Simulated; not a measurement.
# Gate voltage at the highest density: 1T-BiSCl under In2Se2, AA'

A layer charged from two gates alike needs a voltage that grows with the carrier density; the slope is e over the total capacitance.

How it was computed: unnamed code, plane waves with PAW datasets (the program's set soft_2), PBE-D3(BJ); isolated slab, charged sheets 5 Å from the outer atoms behind model barriers, atoms held, Fermi-Dirac smearing of 0.02585 eV. The voltage is that of the gates (their mean) against the layer's Fermi level, from the uncharged case, which has a gap of 0.98 eV.

```
  run  added electrons (10¹³ per cm²)  gate voltage (V)
run 1                           −1.00             −0.88
run 2                           −2.00             −1.29
run 3                           −4.00             −2.10
run 4                           −7.00             −3.30
run 5                          −11.00                 ?
```

Q: Estimate the withheld value from the rows shown.

A least-squares line through the 4 rows shown has slope 0.4031 and intercept −0.4817; no row lies more than 0.01 V off it. The capacitance is 1.602/0.4031 = 3.97 µF/cm², against 3.54 µF/cm² for plates 5 Å apart in vacuum on both sides; it is the larger, as where the added charge has its centre outside the outer atoms (not examined here). The intercept is mostly the shift of the Fermi level from inside the gap to the band edge. At −11.00 it gives 0.4031 × (−11.00) + (−0.4817) = −4.92 V, beyond the rows fitted. Rounding and scatter of the rows alone allow about ±0.015 V there.

The run itself gives −4.92 V: a miss of 0.00 V, or 0.0 % of the value. The line holds within the rounding of the rows.

Caveats: The gates are model sheets, not atoms, and low densities sample few k-points. Spin-orbit coupling is left out, which changes the bands of elements this heavy.

Measured cost of this study's runs, whether or not they are used above (PBE-D3(BJ), In2BiSe2SCl, 7 atoms, cutoff 420 eV), all on 4 threads of Arm Neoverse V1, shared host:

| run | charge | k-mesh | wall time |
| --- | --- | --- | --- |
| cell relaxation | 0 | 12×12×1 | 3.4 min |
| SCF, bands and DOS | 0 | 42×42×1 | 6.1 min |
| SCF | +0.014036 | 42×42×1 | 6 min |
| SCF | +0.028072 | 42×42×1 | 6 min |
| SCF | +0.056144 | 42×42×1 | 6 min |
| SCF | +0.098252 | 42×42×1 | 6.2 min |
| SCF | +0.154396 | 42×42×1 | 6.3 min |
| SCF, bands and DOS | -0.028072 | 42×42×1 | 6.7 min |
| SCF, bands and DOS | -0.084216 | 42×42×1 | 6.4 min |
| relaxation of atoms | -0.084216 | 18×18×1 | 3.8 min |
| relaxation of atoms | -0.028072 | 18×18×1 | 2.7 min |

[Logs are printed without paths, hosts, clocks, repeated set-up lines and the standing remarks that a program may print on its own settings, such as how far it seeks lower states.]
